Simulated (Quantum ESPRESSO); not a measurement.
# AlSbTe3 (Pm-3m): what a setting does to the phonons, part 3 of 4

Aim: how the phonons of AlSbTe3 (Pm-3m) move with one setting, and at what cost.

Quantum ESPRESSO 7.5; DFT LDA, scalar-relativistic, plane waves, JTH PAW pseudopotentials.

So far. Step 5 (Zone-centre response): The acoustic modes at Γ come out as far as 0.7 cm⁻¹ from zero, where they should vanish, a small numerical error. The lowest optical mode is imaginary, 88i cm⁻¹, an instability at this level and on this k mesh. Step 6 (Modes with the sum rule): The rule moves no optical mode by more than 0.1 cm⁻¹. The relaxed cell has a = 5.190 Å (conventional setting).

The structure was built from a prototype and need not be the compound's stable phase.

### 11. Self-consistent run for the response, conv_thr 1e-08 Ry

scf.in reads:

```
 &control
    calculation='scf',
    prefix='x',
    outdir='./tmp',
    pseudo_dir='./pseudo',
    tprnfor=.true.,
    tstress=.true.,
 /
 &system
    ibrav=0,
    nat=5,
    ntyp=3,
    ecutwfc=40.0,
    ecutrho=200.0,
    occupations='smearing',
    smearing='mv',
    degauss=0.02,
 /
 &electrons
    conv_thr=1.0d-08,
    mixing_beta=0.7,
    electron_maxstep=100,
 /
ATOMIC_SPECIES
 Sb    121.7600  Sb.upf
 Al     26.9815  Al.upf
 Te    127.6000  Te.upf
CELL_PARAMETERS angstrom
     5.189712757    0.000000000    0.000000000
     0.000000000    5.189712757    0.000000000
     0.000000000    0.000000000    5.189712757
ATOMIC_POSITIONS crystal
 Sb     0.000000000   0.000000000   0.000000000
 Al     0.500000000   0.500000000   0.500000000
 Te     0.500000000   0.500000000   0.000000000
 Te     0.500000000   0.000000000   0.500000000
 Te     0.000000000   0.500000000   0.500000000
K_POINTS automatic
 6 6 6 0 0 0
```

Command:

```sh
> OMP_NUM_THREADS=1 mpirun -n 4 pw.x -nk 4 -in scf.in > scf.out
```

Output:

```text
[banners, grids, parts of the stress and lines that vanish by symmetry left out]
[banner, memory and clock lines left out]
Program PWSCF v.7.5

[...]
kinetic-energy cutoff     =      40.0000  Ry
     charge density cutoff     =     200.0000  Ry
     scf convergence threshold =      1.0E-08
[...]
Exchange-correlation= SLA PW NOGX NOGC
                           (   1   4   0   0   0   0   0)
[...]
48 Sym. Ops., with inversion, found
[...]
number of k points=    20  Marzari-Vanderbilt smearing, width (Ry)=  0.0200
[...]
End of self-consistent calculation
[...]
the Fermi energy is     7.2368 ev
!    total energy              =   -1556.15741110 Ry
[...]
convergence has been achieved in   8 iterations
[...]
atom    1 type  1   force =     0.00000000    0.00000000    0.00000000
     atom    2 type  2   force =     0.00000000    0.00000000    0.00000000
     atom    3 type  3   force =     0.00000000    0.00000000    0.00000000
     atom    4 type  3   force =     0.00000000    0.00000000    0.00000000
     atom    5 type  3   force =     0.00000000    0.00000000    0.00000000
     Total force =     0.000000     Total SCF correction =     0.000000
[...]
total   stress  (Ry/bohr**3)                   (kbar)     P=       -0.41
[...]
XML data file, charge density, pseudopotentials, collected wavefunctions
```

Wall time 7.6 s (4 MPI ranks of Arm Neoverse V2, shared host).

### 12. Zone-centre response, conv_thr 1e-08 Ry

It starts from a fresh copy of the ground state of step 11.

ph.in reads:

```
phonons
 &inputph
    prefix='x',
    outdir='./tmp',
    fildyn='s.dyn',
    tr2_ph=1.0d-18,
    alpha_mix(1)=0.4,
    nmix_ph=8,
 /
0.000000000000 0.000000000000 0.000000000000
```

Command:

```sh
> OMP_NUM_THREADS=1 mpirun -n 4 ph.x -nk 4 -in ph.in > ph.out
```

Output:

```text
[banners, grids, parts of the stress and lines that vanish by symmetry left out]
[banner, memory and clock lines left out]
Program PHONON v.7.5

[...]
Exchange-correlation= PW
                           (   1   4   0   0   0   0   0)
[...]
kinetic-energy cut-off    =      40.0000  Ry
     charge density cut-off    =     200.0000  Ry
     convergence threshold     =      1.0E-18
[...]
Exchange-correlation= PW
                           (   1   4   0   0   0   0   0)
[...]
q = (   0.0000000   0.0000000   0.0000000 )
     49 Sym.Ops. (with q -> -q+G )
     G cutoff =  487.2531  (  45025 G-vectors)     FFT grid: ( 45, 45, 45)
     G cutoff =  389.8025  (  32231 G-vectors)  smooth grid: ( 40, 40, 40)
     number of k points=    20  Marzari-Vanderbilt smearing, width (Ry)=  0.0200
[...]
Mode symmetry, O_h (m-3m)  point group:
[...]
Representation #   1 modes #   1   2   3
[...]
End of self-consistent calculation
[...]
freq (    2) =      -2.645844 [THz] =     -88.255865 [cm-1]
     freq (    3) =      -2.645844 [THz] =     -88.255865 [cm-1]
     freq (    4) =      -1.943384 [THz] =     -64.824328 [cm-1]
     freq (    5) =      -1.943384 [THz] =     -64.824328 [cm-1]
     freq (    6) =      -1.943384 [THz] =     -64.824328 [cm-1]
     freq (    7) =      -0.452102 [THz] =     -15.080514 [cm-1]
     freq (    8) =      -0.452102 [THz] =     -15.080514 [cm-1]
     freq (    9) =      -0.452102 [THz] =     -15.080514 [cm-1]
     freq (   10) =      -0.172773 [THz] =      -5.763074 [cm-1]
     freq (   11) =      -0.172773 [THz] =      -5.763074 [cm-1]
     freq (   12) =      -0.172773 [THz] =      -5.763074 [cm-1]
     freq (   13) =       9.581978 [THz] =     319.620368 [cm-1]
     freq (   14) =       9.581978 [THz] =     319.620368 [cm-1]
     freq (   15) =       9.581978 [THz] =     319.620368 [cm-1]
[...]
Mode symmetry, O_h (m-3m)  point group:
     freq (   1-   3) =        -88.3  [cm-1]   --> T_1u G_15  G_4- I
     freq (   4-   6) =        -64.8  [cm-1]   --> T_2u G_25  G_5-
     freq (   7-   9) =        -15.1  [cm-1]   --> T_1u G_15  G_4- I
     freq (  10-  12) =         -5.8  [cm-1]   --> T_1u G_15  G_4- I
     freq (  13-  15) =        319.6  [cm-1]   --> T_1u G_15  G_4- I
```

The job ended after 5.6 min (4 MPI ranks).

### 13. Ground state, conv_thr 1e-10 Ry

Edit scf.in of step 11 so:

```diff
@@ -19,3 +19,3 @@
  &electrons
-    conv_thr=1.0d-08,
+    conv_thr=1.0d-10,
     mixing_beta=0.7,
```

Command:

```sh
> OMP_NUM_THREADS=1 mpirun -n 4 pw.x -nk 4 -in scf.in > scf.out
```

Output:

```text
[banners, grids, parts of the stress and lines that vanish by symmetry left out]
[banner, memory and clock lines left out]
Program PWSCF v.7.5

[...]
kinetic-energy cutoff     =      40.0000  Ry
     charge density cutoff     =     200.0000  Ry
     scf convergence threshold =      1.0E-10
[...]
Exchange-correlation= SLA PW NOGX NOGC
                           (   1   4   0   0   0   0   0)
[...]
48 Sym. Ops., with inversion, found
[...]
number of k points=    20  Marzari-Vanderbilt smearing, width (Ry)=  0.0200
[...]
End of self-consistent calculation
[...]
the Fermi energy is     7.2368 ev
!    total energy              =   -1556.15741111 Ry
[...]
convergence has been achieved in  11 iterations
[...]
atom    1 type  1   force =     0.00000000    0.00000000    0.00000000
     atom    2 type  2   force =     0.00000000    0.00000000    0.00000000
     atom    3 type  3   force =     0.00000000    0.00000000    0.00000000
     atom    4 type  3   force =     0.00000000    0.00000000    0.00000000
     atom    5 type  3   force =     0.00000000    0.00000000    0.00000000
     Total force =     0.000000     Total SCF correction =     0.000000
[...]
total   stress  (Ry/bohr**3)                   (kbar)     P=       -0.25
[...]
XML data file, charge density, pseudopotentials, collected wavefunctions
```

Elapsed: 9.8 s, on 4 MPI ranks; 39 s of CPU time.

### 14. Zone-centre response, conv_thr 1e-10 Ry

It starts from a fresh copy of the ground state of step 13.

ph.in is that of step 12.

Command:

```sh
> OMP_NUM_THREADS=1 mpirun -n 4 ph.x -nk 4 -in ph.in > ph.out
```

Output:

```text
[banners, grids, parts of the stress and lines that vanish by symmetry left out]
[banner, memory and clock lines left out]
Program PHONON v.7.5

[...]
Exchange-correlation= PW
                           (   1   4   0   0   0   0   0)
[...]
kinetic-energy cut-off    =      40.0000  Ry
     charge density cut-off    =     200.0000  Ry
     convergence threshold     =      1.0E-18
[...]
Exchange-correlation= PW
                           (   1   4   0   0   0   0   0)
[...]
q = (   0.0000000   0.0000000   0.0000000 )
     49 Sym.Ops. (with q -> -q+G )
     G cutoff =  487.2531  (  45025 G-vectors)     FFT grid: ( 45, 45, 45)
     G cutoff =  389.8025  (  32231 G-vectors)  smooth grid: ( 40, 40, 40)
     number of k points=    20  Marzari-Vanderbilt smearing, width (Ry)=  0.0200
[...]
Mode symmetry, O_h (m-3m)  point group:
[...]
Representation #   1 modes #   1   2   3
[...]
End of self-consistent calculation
[...]
freq (    2) =      -2.627195 [THz] =     -87.633780 [cm-1]
     freq (    3) =      -2.627195 [THz] =     -87.633780 [cm-1]
     freq (    4) =      -1.943348 [THz] =     -64.823105 [cm-1]
     freq (    5) =      -1.943348 [THz] =     -64.823105 [cm-1]
     freq (    6) =      -1.943348 [THz] =     -64.823105 [cm-1]
     freq (    7) =      -0.413230 [THz] =     -13.783884 [cm-1]
     freq (    8) =      -0.413230 [THz] =     -13.783884 [cm-1]
     freq (    9) =      -0.413230 [THz] =     -13.783884 [cm-1]
     freq (   10) =       0.032456 [THz] =       1.082630 [cm-1]
     freq (   11) =       0.032456 [THz] =       1.082630 [cm-1]
     freq (   12) =       0.032456 [THz] =       1.082630 [cm-1]
     freq (   13) =       9.582488 [THz] =     319.637409 [cm-1]
     freq (   14) =       9.582488 [THz] =     319.637409 [cm-1]
     freq (   15) =       9.582488 [THz] =     319.637409 [cm-1]
[...]
Mode symmetry, O_h (m-3m)  point group:
     freq (   1-   3) =        -87.6  [cm-1]   --> T_1u G_15  G_4- I
     freq (   4-   6) =        -64.8  [cm-1]   --> T_2u G_25  G_5-
     freq (   7-   9) =        -13.8  [cm-1]   --> T_1u G_15  G_4- I
     freq (  10-  12) =          1.1  [cm-1]   --> T_1u G_15  G_4- I
     freq (  13-  15) =        319.6  [cm-1]   --> T_1u G_15  G_4- I
```

Wall time 5.6 min (4 MPI ranks).

The highest optical mode lies at 319.6 cm⁻¹, +0.0 from the run before, and the lowest at 87.6i cm⁻¹; 44 response iterations.

### 15. Ground state, conv_thr 1e-12 Ry

Edit scf.in of step 13 so:

```diff
@@ -19,3 +19,3 @@
  &electrons
-    conv_thr=1.0d-10,
+    conv_thr=1.0d-12,
     mixing_beta=0.7,
```

Command:

```sh
> OMP_NUM_THREADS=1 mpirun -n 4 pw.x -nk 4 -in scf.in > scf.out
```

Output:

```text
[banners, grids, parts of the stress and lines that vanish by symmetry left out]
[banner, memory and clock lines left out]
Program PWSCF v.7.5

[...]
kinetic-energy cutoff     =      40.0000  Ry
     charge density cutoff     =     200.0000  Ry
     scf convergence threshold =      1.0E-12
[...]
Exchange-correlation= SLA PW NOGX NOGC
                           (   1   4   0   0   0   0   0)
[...]
48 Sym. Ops., with inversion, found
[...]
number of k points=    20  Marzari-Vanderbilt smearing, width (Ry)=  0.0200
[...]
End of self-consistent calculation
[...]
the Fermi energy is     7.2368 ev
!    total energy              =   -1556.15741111 Ry
[...]
convergence has been achieved in  13 iterations
[...]
atom    1 type  1   force =     0.00000000    0.00000000    0.00000000
     atom    2 type  2   force =     0.00000000    0.00000000    0.00000000
     atom    3 type  3   force =     0.00000000    0.00000000    0.00000000
     atom    4 type  3   force =     0.00000000    0.00000000    0.00000000
     atom    5 type  3   force =     0.00000000    0.00000000    0.00000000
     Total force =     0.000000     Total SCF correction =     0.000000
[...]
total   stress  (Ry/bohr**3)                   (kbar)     P=       -0.25
[...]
XML data file, charge density, pseudopotentials, collected wavefunctions
```

It took 11 s on 4 MPI ranks; 42 s of CPU time.

### 16. Linear response at Γ, conv_thr 1e-12 Ry

It starts from a fresh copy of the ground state of step 15.

ph.in is that of step 14.

Command:

```sh
> OMP_NUM_THREADS=1 mpirun -n 4 ph.x -nk 4 -in ph.in > ph.out
```

Output:

```text
[banners, grids, parts of the stress and lines that vanish by symmetry left out]
[banner, memory and clock lines left out]
Program PHONON v.7.5

[...]
Exchange-correlation= PW
                           (   1   4   0   0   0   0   0)
[...]
kinetic-energy cut-off    =      40.0000  Ry
     charge density cut-off    =     200.0000  Ry
     convergence threshold     =      1.0E-18
[...]
Exchange-correlation= PW
                           (   1   4   0   0   0   0   0)
[...]
q = (   0.0000000   0.0000000   0.0000000 )
     49 Sym.Ops. (with q -> -q+G )
     G cutoff =  487.2531  (  45025 G-vectors)     FFT grid: ( 45, 45, 45)
     G cutoff =  389.8025  (  32231 G-vectors)  smooth grid: ( 40, 40, 40)
     number of k points=    20  Marzari-Vanderbilt smearing, width (Ry)=  0.0200
[...]
Mode symmetry, O_h (m-3m)  point group:
[...]
Representation #   1 modes #   1   2   3
[...]
End of self-consistent calculation
[...]
freq (    2) =      -2.627500 [THz] =     -87.643966 [cm-1]
     freq (    3) =      -2.627500 [THz] =     -87.643966 [cm-1]
     freq (    4) =      -1.943351 [THz] =     -64.823207 [cm-1]
     freq (    5) =      -1.943351 [THz] =     -64.823207 [cm-1]
     freq (    6) =      -1.943351 [THz] =     -64.823207 [cm-1]
     freq (    7) =      -0.413761 [THz] =     -13.801570 [cm-1]
     freq (    8) =      -0.413761 [THz] =     -13.801570 [cm-1]
     freq (    9) =      -0.413761 [THz] =     -13.801570 [cm-1]
     freq (   10) =       0.020587 [THz] =       0.686718 [cm-1]
     freq (   11) =       0.020587 [THz] =       0.686718 [cm-1]
     freq (   12) =       0.020587 [THz] =       0.686718 [cm-1]
     freq (   13) =       9.582513 [THz] =     319.638240 [cm-1]
     freq (   14) =       9.582513 [THz] =     319.638240 [cm-1]
     freq (   15) =       9.582513 [THz] =     319.638240 [cm-1]
[...]
Mode symmetry, O_h (m-3m)  point group:
     freq (   1-   3) =        -87.6  [cm-1]   --> T_1u G_15  G_4- I
     freq (   4-   6) =        -64.8  [cm-1]   --> T_2u G_25  G_5-
     freq (   7-   9) =        -13.8  [cm-1]   --> T_1u G_15  G_4- I
     freq (  10-  12) =          0.7  [cm-1]   --> T_1u G_15  G_4- I
     freq (  13-  15) =        319.6  [cm-1]   --> T_1u G_15  G_4- I
```

It took 5.6 min on 4 MPI ranks; 22 min of CPU time.

The highest optical mode lies at 319.6 cm⁻¹, +0.0 from the run before, and the lowest at 87.6i cm⁻¹; 44 response iterations.

### 17. The series together: conv_thr

No sum rule. Series, by row:

```
conv_thr (Ry)  mode 1 (cm⁻¹)  mode 2 (cm⁻¹)  mode 3 (cm⁻¹)  mode 4 (cm⁻¹)  mode 5 (cm⁻¹)  mode 6 (cm⁻¹)  mode 7 (cm⁻¹)  mode 8 (cm⁻¹)  mode 9 (cm⁻¹)  mode 10 (cm⁻¹)  mode 11 (cm⁻¹)  mode 12 (cm⁻¹)  pressure (GPa)  CPU time (s)
      1.00e-8         -88.26         -88.26         -88.26         -64.82         -64.82         -64.82         -15.08         -15.08         -15.08           -5.76           -5.76           -5.76           -0.04          1376
     1.00e-10         -87.63         -87.63         -87.63         -64.82         -64.82         -64.82         -13.78         -13.78         -13.78            1.08            1.08            1.08           -0.03          1381
     1.00e-12         -87.64         -87.64         -87.64         -64.82         -64.82         -64.82          -13.8          -13.8          -13.8            0.69            0.69            0.69           -0.03          1388
```

Shifts of the modes along the series. Frequency less that of the tightest run against log10 conv_thr:

```
log10 conv_thr  optical mode 1 (cm⁻¹)  optical mode 4 (cm⁻¹)  optical mode 7 (cm⁻¹)
        -12.00                      0                      0                      0
        -10.00                   0.01                      0                   0.02
         -8.00                  -0.62                      0                  -1.28
```

The optical modes lie up to 1.3 cm⁻¹ from the reference run of the series, and 0.02 cm⁻¹ in the run next to it. These are the frequencies of ph.x before the sum rule.

### 18. Zone-centre response, tr2_ph 1e-08

tr2_ph bounds the squared change of the induced potential; errors in the frequencies go with its root.

It starts from a fresh copy of the ground state of step 15.

Edit ph.in of step 16 so:

```diff
@@ -5,3 +5,3 @@
     fildyn='s.dyn',
-    tr2_ph=1.0d-18,
+    tr2_ph=1.0d-08,
     alpha_mix(1)=0.4,
```

Output:

```text
[banners, grids, parts of the stress and lines that vanish by symmetry left out]
[banner, memory and clock lines left out]
Program PHONON v.7.5

[...]
Exchange-correlation= PW
                           (   1   4   0   0   0   0   0)
[...]
kinetic-energy cut-off    =      40.0000  Ry
     charge density cut-off    =     200.0000  Ry
     convergence threshold     =      1.0E-08
[...]
Exchange-correlation= PW
                           (   1   4   0   0   0   0   0)
[...]
q = (   0.0000000   0.0000000   0.0000000 )
     49 Sym.Ops. (with q -> -q+G )
     G cutoff =  487.2531  (  45025 G-vectors)     FFT grid: ( 45, 45, 45)
     G cutoff =  389.8025  (  32231 G-vectors)  smooth grid: ( 40, 40, 40)
     number of k points=    20  Marzari-Vanderbilt smearing, width (Ry)=  0.0200
[...]
Mode symmetry, O_h (m-3m)  point group:
[...]
Representation #   1 modes #   1   2   3
[...]
End of self-consistent calculation
[...]
freq (    2) =     -37.304445 [THz] =   -1244.342335 [cm-1]
     freq (    3) =     -37.304445 [THz] =   -1244.342335 [cm-1]
     freq (    4) =      -6.850057 [THz] =    -228.493297 [cm-1]
     freq (    5) =      -6.850057 [THz] =    -228.493297 [cm-1]
     freq (    6) =      -6.850057 [THz] =    -228.493297 [cm-1]
     freq (    7) =      -4.918452 [THz] =    -164.061892 [cm-1]
     freq (    8) =      -4.918452 [THz] =    -164.061892 [cm-1]
     freq (    9) =      -4.918452 [THz] =    -164.061892 [cm-1]
     freq (   10) =       1.026263 [THz] =      34.232449 [cm-1]
     freq (   11) =       1.026263 [THz] =      34.232449 [cm-1]
     freq (   12) =       1.026263 [THz] =      34.232449 [cm-1]
     freq (   13) =      12.377532 [THz] =     412.870036 [cm-1]
     freq (   14) =      12.377532 [THz] =     412.870036 [cm-1]
     freq (   15) =      12.377532 [THz] =     412.870036 [cm-1]
[...]
Mode symmetry, O_h (m-3m)  point group:
     freq (   1-   3) =      -1244.3  [cm-1]   --> T_1u G_15  G_4- I
     freq (   4-   6) =       -228.5  [cm-1]   --> T_2u G_25  G_5-
     freq (   7-   9) =       -164.1  [cm-1]   --> T_1u G_15  G_4- I
     freq (  10-  12) =         34.2  [cm-1]   --> T_1u G_15  G_4- I
     freq (  13-  15) =        412.9  [cm-1]   --> T_1u G_15  G_4- I
```

Elapsed: 73 s, on 4 MPI ranks.

### 19. Linear response at Γ, tr2_ph 1e-10

It starts from a fresh copy of the ground state of step 15.

Edit ph.in of step 18 so:

```diff
@@ -5,3 +5,3 @@
     fildyn='s.dyn',
-    tr2_ph=1.0d-08,
+    tr2_ph=1.0d-10,
     alpha_mix(1)=0.4,
```

Output:

```text
[banners, grids, parts of the stress and lines that vanish by symmetry left out]
[banner, memory and clock lines left out]
Program PHONON v.7.5

[...]
Exchange-correlation= PW
                           (   1   4   0   0   0   0   0)
[...]
kinetic-energy cut-off    =      40.0000  Ry
     charge density cut-off    =     200.0000  Ry
     convergence threshold     =      1.0E-10
[...]
Exchange-correlation= PW
                           (   1   4   0   0   0   0   0)
[...]
q = (   0.0000000   0.0000000   0.0000000 )
     49 Sym.Ops. (with q -> -q+G )
     G cutoff =  487.2531  (  45025 G-vectors)     FFT grid: ( 45, 45, 45)
     G cutoff =  389.8025  (  32231 G-vectors)  smooth grid: ( 40, 40, 40)
     number of k points=    20  Marzari-Vanderbilt smearing, width (Ry)=  0.0200
[...]
Mode symmetry, O_h (m-3m)  point group:
[...]
Representation #   1 modes #   1   2   3
[...]
End of self-consistent calculation
[...]
freq (    2) =      -6.798944 [THz] =    -226.788376 [cm-1]
     freq (    3) =      -6.798944 [THz] =    -226.788376 [cm-1]
     freq (    4) =      -3.049864 [THz] =    -101.732503 [cm-1]
     freq (    5) =      -3.049864 [THz] =    -101.732503 [cm-1]
     freq (    6) =      -3.049864 [THz] =    -101.732503 [cm-1]
     freq (    7) =      -1.609613 [THz] =     -53.690918 [cm-1]
     freq (    8) =      -1.609613 [THz] =     -53.690918 [cm-1]
     freq (    9) =      -1.609613 [THz] =     -53.690918 [cm-1]
     freq (   10) =      -1.238908 [THz] =     -41.325510 [cm-1]
     freq (   11) =      -1.238908 [THz] =     -41.325510 [cm-1]
     freq (   12) =      -1.238908 [THz] =     -41.325510 [cm-1]
     freq (   13) =       8.875621 [THz] =     296.058848 [cm-1]
     freq (   14) =       8.875621 [THz] =     296.058848 [cm-1]
     freq (   15) =       8.875621 [THz] =     296.058848 [cm-1]
[...]
Mode symmetry, O_h (m-3m)  point group:
     freq (   1-   3) =       -226.8  [cm-1]   --> T_1u G_15  G_4- I
     freq (   4-   6) =       -101.7  [cm-1]   --> T_2u G_25  G_5-
     freq (   7-   9) =        -53.7  [cm-1]   --> T_1u G_15  G_4- I
     freq (  10-  12) =        -41.3  [cm-1]   --> T_1u G_15  G_4- I
     freq (  13-  15) =        296.1  [cm-1]   --> T_1u G_15  G_4- I
```

The job ended after 2.3 min (4 MPI ranks; 9.1 min of CPU time).

[end of part 3 of 4]

[Host names and launcher messages were left out of these logs when they were recorded.]

[Logs are printed without paths, hosts, clocks, repeated set-up lines and the standing remarks that a program may print on its own settings, such as how far it seeks lower states.]

[Hosts, paths, dates, database ids (printed as entryN), source tags and the programs' standing remarks are cut or masked in the printed files.]
